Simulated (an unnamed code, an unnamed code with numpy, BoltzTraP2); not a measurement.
# Band extrema and thermoelectric coefficients of NaCuCl2 (invented, alpha-NaFeO2 type), part 2 of 3

Wanted: the gap, valleys, effective masses and constant-relaxation-time transport of NaCuCl2 (invented, alpha-NaFeO2 type).

unnamed code; DFT PBEsol, scalar-relativistic, plane waves, PAW.

So far, gap on the ground-state mesh (eV): step 2 (a first look on a coarse mesh) 1.18; step 3 (rough relaxation) 1.49; step 4 (relaxation) 1.49; step 5 (tight relaxation) 1.49. The relaxed cell has a = 3.750, c = 18.122 Å (conventional setting).

### Step 6. Bands over the whole zone

A mesh of 18×18×18 points at fixed density shows where the extrema lie and feeds the interpolation.

input.yaml reads:

```yaml
crystal:
  lattice:
    - [1.875000926, 1.0825324505, 6.0407495357]
    - [-1.875000926, 1.0825324505, 6.0407495357]
    - [0.0, -2.1650644175, 6.0407496224]
  atoms:
    - { symbol: Na, position: [1.0, 0.0, 0.0] }
    - { symbol: Cu, position: [0.5, 0.5, 0.5] }
    - { symbol: Cl, position: [0.2391567702, 0.2391567702, 0.2391567702] }
    - { symbol: Cl, position: [0.7608432298, 0.7608432298, 0.7608432298] }
kpoints:
  mp_grid: { grid: [9, 9, 9] }
  band_path:
    path:
      - [[0.0, 0.0, 0.0], [0.5, 0.5, 0.5], [0.81192372, 0.18807628, 0.5]]
      - [[0.5, -0.18807628, 0.18807628], [0.5, 0.0, 0.0], [0.0, 0.0, 0.0], [0.34403814, -0.34403814, 0.0]]
      - [[0.65596186, 0.0, 0.34403814], [0.5, 0.0, 0.5], [0.0, 0.0, 0.0]]
    npoints: 8
hamiltonian:
  xc: pbesol
scf:
  occupations: { method: gaussian, width: 0.01 }
  n_extra_bands: 10
output:
  eigenvalues: true
  boltztrap: { nscf_kmesh: [18, 18, 18] }
checkpoint:
  read: start.run
  write: ck
  compress: false
  write_wavefunctions: false
  write_every: 100000
```

The run is started by

```sh
dft run input.yaml --threads 2 --pin off --max-ram 5120MiB --backend cpu --events-out ev --progress --plain --runs-dir out
```

Numbers of over 12 decimals in the logs are rounded to 6 here.

The log of the run:

```text
Warning: checkpoint.read: basis.xc_grid differs: saved 2, current 1 (points along each axis for each point of the dense box; where the key is left out runs that use forces, runs that use the stress, dielectric runs by a finite field, finite-displacement phonons, runs of phonons.displacement_patterns under a GGA or a meta-GGA, phonons by method: dfpt, dielectric runs by the response, runs on support functions, runs on [...]
[...]
Crystal: 4 atoms, lattice volume = 73.567 Å³
Basis set: ecut = 420 eV, 1443 PW (Γ), FFT grids on a1−a3, a2−a3, a3
Bands: 31, of which v1, the nominal top of the filled ones, is band 21 counted from 1 (20 counted from 0)
Symmetry: 12 space group operations
[...]
k-points: 85 of 729
[...]
SCF iter   2: F=-10190.175762 eV  HF=-10190.175762 eV  |F-HF|=9.28e-11  |Δ(HF+E_count)|=   4.63e-9  Δρ=5.16e-7  dr2=1.06e-10  ethr=1.00e-12  ⟨swp⟩=4.6  Hψ=8020  notcnv=0
SCF 1 converged in 2 iterations: F = -10190.175762 eV  dr2 = 1.06e-10
[...]
NSCF: frozen V_eff on 59 k-points
[...]
SCF converged after 2 iterations
Free energy (F): -10190.175762 eV
[...]
Internal energy: -10190.175762 eV  (E = F + TS)
E sigma→0 (E₀):  -10190.175762 eV
Fermi energy:    7.593733 eV
[...]
--- Band table (eV; the first three rows and the last of 85) ---
  k-point 0: bands = [... 17 lower, 5.8626, 6.0241, 6.8063, 6.8063, 8.3386, 10.4984, 13.6672, 13.6672, ... 6 higher]
  k-point 1: bands = [... 17 lower, 5.9271, 6.0650, 6.7007, 6.7739, 8.8478, 10.9466, 12.8012, 13.9364, ... 6 higher]
  k-point 2: bands = [... 17 lower, 6.0342, 6.1251, 6.5834, 6.7271, 9.9043, 11.4950, 12.3616, 14.1608, ... 6 higher]
  k-point 84: bands = [... 17 lower, 5.9259, 6.0681, 6.6836, 6.8171, 10.1220, 10.7746, 12.7049, 13.5234, ... 6 higher]
```

Run time: 6.4 s. Hardware: 2 threads of AMD EPYC 9R45, shared host; peak memory 0.85 GiB.

The electronic bands at the labelled points (eV, zero at the Fermi level of the run; v1 is the highest filled band, c1 the lowest empty one):

```csv
point,v4,v3,v2,v1,c1,c2,c3,c4
Γ,-1.73,-1.57,-0.79,-0.79,0.74,2.90,6.07,6.07
halfway,-1.73,-1.58,-0.77,-0.77,1.39,2.94,5.65,6.17
T,-1.73,-1.59,-0.74,-0.74,2.25,2.78,5.08,6.28
halfway,-1.60,-1.46,-1.06,-0.89,3.10,3.82,5.63,5.70
H2,-1.48,-1.48,-0.96,-0.92,3.21,4.60,5.17,5.72
jump to H0,-1.48,-1.48,-0.96,-0.92,3.21,4.60,5.17,5.72
halfway,-1.50,-1.50,-0.97,-0.90,3.22,5.17,5.36,5.63
L,-1.52,-1.51,-0.90,-0.83,2.76,4.18,5.44,5.51
halfway,-1.54,-1.46,-1.02,-0.87,2.55,3.86,4.88,6.54
Γ,-1.73,-1.57,-0.79,-0.79,0.74,2.90,6.07,6.07
halfway,-1.54,-1.48,-1.02,-0.88,2.95,4.01,4.85,6.67
S0,-1.48,-1.48,-0.96,-0.92,3.22,4.91,5.04,5.65
jump to S2,-1.48,-1.48,-0.96,-0.92,3.22,4.91,5.04,5.65
halfway,-1.51,-1.51,-0.89,-0.83,2.54,3.80,4.93,5.79
F,-1.51,-1.51,-0.78,-0.78,2.05,3.15,4.72,6.57
halfway,-1.55,-1.48,-0.93,-0.85,2.53,3.32,5.09,6.69
Γ,-1.73,-1.57,-0.79,-0.79,0.74,2.90,6.07,6.07
```

The path shows an indirect gap of 1.49 eV (valence top at T, conduction bottom at Γ). The least direct gap is 1.53 eV.

### Step 7. Curvature at the band edges

Central differences along 13 directions give the curvature at each extremum. Two step lengths are used, which the caption names.

input.yaml, the sections that differ from step 6:

```yaml
kpoints:
  mp_grid: { grid: [9, 9, 9] }
output:
  eigenvalues: true
  eigenstates:
    kpoints:
      - [0.0, 0.0, 0.0]
      - [0.002387325, -0.002387325, 0.0]
      - [0.001378323, 0.001378323, -0.002756646]
      - [0.007691321, 0.007691321, 0.007691321]
      - [0.002662716, -0.000713472, -0.001949243]
      - [0.000713472, -0.002662716, 0.001949243]
      - [0.007126679, 0.003750491, 0.005438585]
      - [-0.003750491, -0.007126679, -0.005438585]
      [... 151 more points cut here ...]
# crystal, hamiltonian, scf, checkpoint: as in step 6
```

The log of the run:

```text
[...]
Crystal: 4 atoms, lattice volume = 73.567 Å³
Basis set: ecut = 420 eV, 1443 PW (Γ), FFT grids on a1−a3, a2−a3, a3
Bands: 31, of which v1, the nominal top of the filled ones, is band 21 counted from 1 (20 counted from 0)
Symmetry: 12 space group operations
[...]
k-points: 85 of 729
[...]
SCF iter   2: F=-10190.175762 eV  HF=-10190.175762 eV  |F-HF|=9.28e-11  |Δ(HF+E_count)|=   4.63e-9  Δρ=5.16e-7  dr2=1.06e-10  ethr=1.00e-12  ⟨swp⟩=4.6  Hψ=8020  notcnv=0
SCF 1 converged in 2 iterations: F = -10190.175762 eV  dr2 = 1.06e-10
[...]
SCF converged after 2 iterations
Free energy (F): -10190.175762 eV
[...]
Internal energy: -10190.175762 eV  (E = F + TS)
E sigma→0 (E₀):  -10190.175762 eV
Fermi energy:    7.593733 eV
[...]
--- Band table (eV; the first three rows and the last of 85) ---
  k-point 0: bands = [... 17 lower, 5.8626, 6.0241, 6.8063, 6.8063, 8.3386, 10.4984, 13.6672, 13.6672, ... 6 higher]
  k-point 1: bands = [... 17 lower, 5.9271, 6.0650, 6.7007, 6.7739, 8.8478, 10.9466, 12.8012, 13.9364, ... 6 higher]
  k-point 2: bands = [... 17 lower, 6.0342, 6.1251, 6.5834, 6.7271, 9.9043, 11.4950, 12.3616, 14.1608, ... 6 higher]
  k-point 84: bands = [... 17 lower, 5.9259, 6.0681, 6.6836, 6.8171, 10.1220, 10.7746, 12.7049, 13.5234, ... 6 higher]
```

It took 2.5 s on 2 threads; peak memory 0.5 GiB; 4.8 s of CPU time.

This step gave:

```yaml
gap: 1.488 eV
least_direct_gap_at_the_extrema: 1.532 eV
```

Principal masses from central differences at 0.008 and 0.03 1/Å; none where several bands meet, where no mass tensor could be fitted or where the gap at the point is too small for a parabola. Band extrema:

```csv
band,point,k1,k2,k3,valleys in the zone,degeneracy,E - E_VBM (eV),direct gap there (eV),m1 (m_e),m2 (m_e),m3 (m_e),DOS mass of one valley (m_e),conductivity mass (m_e),non-parabolicity (1/eV)
conduction,Γ,0,0,0,1,1,1.488,1.532,0.324,0.324,0.336,0.328,0.328,-
valence,T,-0.5,-0.5,-0.5,1,2,0,2.991,-,-,-,-,-,-
valence,F,0,-0.5,-0.5,3,2,-0.0381,2.833,-,-,-,-,-,-
```

Cartesian directions of the cell. Directional masses, by row:

```csv
band,point,branch from the edge,offset from the edge (eV),m along 100 (m_e),m along 010 (m_e),m along 001 (m_e),m along 110 (m_e),m along 101 (m_e),m along 011 (m_e),m along 111 (m_e)
conduction,Γ,1,0,0.324,0.324,0.336,0.324,0.33,0.33,0.328
valence,T,1,0,4.6,4.61,9.71,4.6,6.24,6.33,5.53
valence,T,2,0,0.838,0.837,9.71,0.838,1.54,1.53,1.21
valence,F,1,0,2.91,3.99,3.69,3.38,3.33,3.22,3.69
valence,F,2,5.00e-4,3.83,1.97,5.29,3.98,2.23,2.36,2.1
```

Band alignment, in eV, zero at the valence-band maximum:

```csv
,energy (eV)
conduction Γ,1.49
valence T,0.00
valence T,0.00
valence F,-0.04
valence F,-0.04
```

The refined gap is 1.488 eV, within a few meV of the value on the ground-state mesh.

### Step 8. Transport from the interpolated bands

Boltzmann transport with one relaxation time: doping only moves the chemical potential, and τ drops out of the Seebeck and Hall coefficients.

This step: DFT PBEsol, scalar-relativistic, plane waves, PAW (unnamed code with numpy post-processing).

Numbers from this step:

* hole density-of-states mass at 300 K: 12.9 m_e, all valleys
* electron density-of-states mass at 300 K: 0.332 m_e, all valleys; rough where light
* gap used: 1.488 eV

Rigid bands, constant relaxation time; rows that the mesh does not resolve are left out; y agrees with x. Transport, by row, the first 40 of 47 rows:

```csv
T (K),"doping (cm^-3, + holes)",mu - E_VBM (eV),S x (uV/K),S z (uV/K),sigma/tau x (1/(Ω m s)),sigma/tau z (1/(Ω m s)),kappa_e/tau x (W/(m K s)),kappa_e/tau z (W/(m K s)),S² sigma/tau x (W/(m K² s)),S² sigma/tau z (W/(m K² s)),"R_H, B along z (cm³/C)",Lorenz number (1e-8 V²/K²),conductivity mass (m_e),minority/majority carriers,mean S with tau ~ 1/DOS (uV/K)
300,-1.00e21,2.395,-11.5,-10.7,5.91e19,5.35e19,4.32e14,3.90e14,7.78e9,6.09e9,-0.00623,2.44,0.493,6.80e-41,-2.5
300,-3.00e20,1.94,-23.6,-23.1,2.17e19,2.03e19,1.57e14,1.47e14,1.20e10,1.08e10,-0.0208,2.42,0.398,1.00e-32,-11.4
300,-1.00e20,1.714,-47,-46.6,7.92e18,7.51e18,5.57e13,5.27e13,1.75e10,1.63e10,-0.0624,2.34,0.362,1.90e-28,-27.9
300,-3.00e19,1.587,-96.8,-96.4,2.48e18,2.37e18,1.61e13,1.53e13,2.33e10,2.21e10,-0.208,2.16,0.346,8.30e-26,-67.3
300,-1.00e19,1.526,-166.8,-166.5,8.41e17,8.06e17,5.03e12,4.80e12,2.34e10,2.24e10,-0.624,1.99,0.34,2.70e-24,-127.9
300,-3.00e18,1.482,-260.2,-259.9,2.54e17,2.44e17,1.44e12,1.38e12,1.72e10,1.65e10,-2.08,1.9,0.338,4.90e-23,-215.4
300,-1.00e18,1.45,-351.7,-351.5,8.48e16,8.13e16,4.74e11,4.54e11,1.05e10,1.00e10,-6.25,1.86,0.337,5.10e-22,-304.7
300,-1.00e17,1.389,-548.7,-548.4,8.48e15,8.14e15,4.71e10,4.50e10,2.55e9,2.45e9,-62.5,1.85,0.337,5.50e-20,-500.6
300,1.00e17,0.2419,1054,1080,6.62e14,2.27e14,3.03e9,1.05e9,7.34e8,2.64e8,94.3,1.53,5.45,5.50e-20,941.3
300,1.00e18,0.1824,855.1,881.5,6.62e15,2.27e15,3.03e10,1.05e10,4.84e9,1.76e9,9.43,1.53,5.45,5.50e-22,742.9
300,3.00e18,0.154,760.4,786.9,1.98e16,6.80e15,9.10e10,3.14e10,1.15e10,4.21e9,3.14,1.53,5.45,6.10e-23,648.3
300,1.00e19,0.1228,656.8,683.2,6.61e16,2.27e16,3.03e11,1.05e11,2.85e10,1.06e10,0.942,1.53,5.46,5.50e-24,544.7
300,3.00e19,0.0944,562.3,588.6,1.98e17,6.80e16,9.07e11,3.13e11,6.27e10,2.36e10,0.314,1.53,5.46,6.10e-25,450.5
300,1.00e20,0.0629,459.3,485.4,6.58e17,2.27e17,3.00e12,1.04e12,1.39e11,5.34e10,0.0936,1.52,5.48,5.40e-26,348.4
300,3.00e20,0.0337,366.7,392.1,1.96e18,6.79e17,8.78e12,3.04e12,2.63e11,1.04e11,0.0308,1.5,5.52,5.80e-27,258.2
300,1.00e21,0,268.8,291.9,6.32e18,2.26e18,2.73e13,9.59e12,4.57e11,1.92e11,0.00884,1.43,5.67,4.70e-28,169
600,-1.00e21,2.391,-22.7,-21.3,5.88e19,5.32e19,8.51e14,7.66e14,3.04e10,2.42e10,-0.00623,2.41,0.495,4.20e-20,-4.9
600,-3.00e20,1.934,-46.9,-46,2.15e19,2.01e19,3.02e14,2.82e14,4.73e10,4.26e10,-0.0208,2.34,0.401,9.50e-16,-23.6
600,-1.00e20,1.704,-89.9,-89,7.82e18,7.40e18,1.02e14,9.61e13,6.32e10,5.87e10,-0.0625,2.17,0.367,2.40e-13,-57.7
600,-3.00e19,1.566,-164.3,-163.5,2.44e18,2.32e18,2.90e13,2.75e13,6.57e10,6.20e10,-0.208,1.98,0.353,1.20e-11,-123.5
600,-1.00e19,1.484,-248.4,-247.6,8.22e17,7.85e17,9.36e12,8.87e12,5.07e10,4.81e10,-0.625,1.89,0.348,1.70e-10,-203
600,-3.00e18,1.413,-348.2,-347.4,2.48e17,2.37e17,2.76e12,2.62e12,3.00e10,2.86e10,-2.08,1.86,0.347,2.20e-9,-300.6
600,-1.00e18,1.354,-441.7,-440.9,8.26e16,7.90e16,9.16e11,8.69e11,1.61e10,1.54e10,-6.25,1.84,0.346,2.10e-8,-393.4
600,-1.00e17,1.234,-639.6,-638.8,8.27e15,7.90e15,9.14e10,8.67e10,3.38e9,3.23e9,-62.5,1.84,0.346,2.20e-6,-590.9
600,1.00e17,0.5595,1115,1130,4.37e14,1.76e14,1.92e9,8.95e8,5.44e8,2.25e8,88,0.752,8.05,2.20e-6,-
600,1.00e18,0.4405,916.7,932.3,4.37e15,1.76e15,1.83e10,8.10e9,3.67e9,1.53e9,8.8,0.71,8.05,2.20e-8,873
600,3.00e18,0.3837,822.1,837.6,1.31e16,5.27e15,5.49e10,2.43e10,8.86e9,3.70e9,2.93,0.709,8.05,2.40e-9,778.7
600,1.00e19,0.3214,718.3,733.9,4.37e16,1.76e16,1.83e11,8.09e10,2.26e10,9.46e9,0.88,0.709,8.05,2.20e-10,675
600,3.00e19,0.2645,623.7,639.2,1.31e17,5.27e16,5.49e11,2.43e11,5.10e10,2.15e10,0.293,0.709,8.06,2.40e-11,580.4
600,1.00e20,0.2021,519.9,535.4,4.36e17,1.76e17,1.83e12,8.08e11,1.18e11,5.03e10,0.0879,0.709,8.07,2.20e-12,477.1
600,3.00e20,0.1449,425.3,440.7,1.30e18,5.25e17,5.45e12,2.42e12,2.36e11,1.02e11,0.0292,0.709,8.1,2.40e-13,383.5
600,1.00e21,0.0809,321.6,336.7,4.27e18,1.73e18,1.78e13,7.99e12,4.42e11,1.96e11,0.00864,0.708,8.23,2.10e-14,283.3
900,-3.00e20,1.924,-69.3,-68,2.13e19,1.98e19,4.29e14,3.98e14,1.02e11,9.17e10,-0.0208,2.24,0.406,5.40e-10,-36.8
900,-1.00e20,1.687,-125.9,-124.7,7.68e18,7.25e18,1.42e14,1.33e14,1.22e11,1.13e11,-0.0626,2.05,0.374,3.40e-8,-85.6
900,-3.00e19,1.529,-211.1,-209.9,2.38e18,2.26e18,4.11e13,3.86e13,1.06e11,9.95e10,-0.209,1.91,0.361,8.70e-7,-164.9
900,-1.00e19,1.425,-299.7,-298.5,8.01e17,7.62e17,1.34e13,1.26e13,7.20e10,6.79e10,-0.626,1.86,0.358,1.00e-5,-250.9
900,-3.00e18,1.324,-401.2,-400,2.41e17,2.30e17,4.00e12,3.77e12,3.88e10,3.67e10,-2.09,1.84,0.356,1.20e-4,-351.3
900,-1.00e18,1.237,-495,-493.9,8.06e16,7.67e16,1.35e12,1.26e12,1.97e10,1.87e10,-6.25,1.84,0.356,0.0011,-444.9
900,-1.00e17,1.065,-677.1,-680.2,8.93e15,8.48e15,2.70e11,1.92e11,4.09e9,3.92e9,-56.2,3.09,-,0.095,-634.4
900,1.00e17,0.8821,-285.3,-559.3,1.20e15,9.56e14,9.33e11,4.91e11,97800000,2.99e8,-286,78,-,0.095,-835.5
```

Mean of the diagonal. Table of Seebeck coefficient by p-type doping:

```csv
p-type doping (cm^-3),300 K (μV/K),600 K (μV/K),900 K (μV/K)
1.0e17,1062,1120,-377
1.0e18,864,922,860
3.0e18,769,827,833
1.0e19,666,724,738
3.0e19,571,629,644
1.0e20,468,525,540
3.0e20,375,430,445
1.0e21,276,327,341
```

The density of states has structure finer than the step of the table below, so its rows give means over 0.1 eV, whole bins alone (the curve runs from -1.5 to 2.98 eV). Peaks (eV: height): -0.92: 18.8, -0.76: 64.9, -0.12: 21.9.

The density of states by energy, zero at the valence-band maximum; means over each step:

energy (eV), density of states (states/eV/cell) and a bar:
```
     -1.2        0.0 
     -1.1        1.3 ##
     -1.0       11.0 ##############
     -0.9       11.1 ###############
     -0.8       22.9 ##############################
     -0.7       13.8 ##################
     -0.6        0.0 
     -0.5        0.0 
     -0.4        0.4 #
     -0.3        6.2 ########
     -0.2       14.1 ##################
     -0.1       17.8 #######################
      0.0        1.5 ##
      0.1        0.0 
      0.2        0.0 
      0.3        0.0 
      0.4        0.0 
      0.5        0.0 
      0.6        0.0 
      0.7        0.0 
      0.8        0.0 
      0.9        0.0 
      1.0        0.0 
      1.1        0.0 
      1.2        0.0 
      1.3        0.0 
      1.4        0.0 
      1.5        0.0 
      1.6        0.0 
      1.7        0.0 
      1.8        0.1 
      1.9        0.1 
      2.0        0.1 
      2.1        0.1 
      2.2        0.1 
      2.3        0.1 
      2.4        0.1 
      2.5        0.2 
      2.6        0.2 
      2.7        0.2 
      2.8        0.3 
      2.9        0.5 #
```

Settings: bands on 18×18×18 points, 3244 star functions (5 a point), sums on 120×120×120; no shift of the gap.

The thermal density-of-states mass of electrons, 0.33 mₑ, agrees with 0.33 mₑ from the curvature and the valley count.

(Part 2 of 3 ends here.)

[Launcher and loader lines and one remark on files are left out of these logs.]

[Logs are printed without paths, hosts, clocks, repeated set-up lines and the standing remarks that a program may print on its own settings, such as how far it seeks lower states.]

[Hosts, paths, dates, database ids (printed as entryN), source tags and the programs' standing remarks are cut or masked in the printed files.]
